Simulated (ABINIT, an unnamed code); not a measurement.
Computed results, one entry a study.

```json
{"subject": "KTaS3 (Pm-3m): zone-centre phonons", "lattice_ang": [[4.7588, 0.0, 0.0], [0.0, 4.7588, 0.0], [0.0, 0.0, 4.7588]], "atoms": [["K", 0.0, 0.0, 0.0], ["Ta", 0.5, 0.5, 0.5], ["S", 0.5, 0.5, 0.0], ["S", 0.5, 0.0, 0.5], ["S", 0.0, 0.5, 0.5]], "method": "DFT LDA, scalar-relativistic, plane waves, PseudoDojo norm-conserving pseudopotentials", "program": "ABINIT 10.8.3", "settings_of_one_run": "cutoff 32 Ha, 6×6×6 k-mesh, nonlocal form spherical harmonics, methfessel-paxton occupations, smearing width 0.01 Ha, q point (0, 0, 0), tolvrs 1.00e-10", "notes": "The structure was built from a prototype and need not be the compound’s stable phase. Spin-orbit coupling is left out, which can matter for the heavy elements here. In a metal the frequencies hang on the k mesh and the smearing, most of all near Kohn anomalies.", "results": {"space_group_after_relaxation": "Pm-3m", "volume_per_atom": "21.6 Å³", "highest_optical_zone_centre_mode_no_lo_to_term": "366.0 cm⁻¹", "lowest_optical_zone_centre_mode": "80.0 cm⁻¹", "imaginary_optical_modes_at_the_zone_centre_no_q_mesh_in_this_session": "none"}}
```

Wall times in the study that this comes from, which may hold more runs than are used here (LDA, KTaS3, 5 atoms), on shared hosts:

| program | run | k-mesh | cutoff | hardware | wall time |
| --- | --- | --- | --- | --- | --- |
| unnamed code | SCF | 4×4×4 | 870.8 eV | 4 threads of Intel Xeon at 2.70GHz | 2.8 s |
| unnamed code | cell relaxation | 6×6×6 | 870.8 eV | 4 threads of Intel Xeon at 2.70GHz | 23 s |

Each time is that of one step. Some steps read the files of earlier runs, which need not all be listed here.

[Host names and launcher messages were left out of these logs when they were recorded.]

[Logs are printed without paths, hosts, clocks, repeated set-up lines and the standing remarks that a program may print on its own settings, such as how far it seeks lower states.]

[Hosts, paths, dates, database ids (printed as entryN), source tags and the programs' standing remarks are cut or masked in the printed files.]
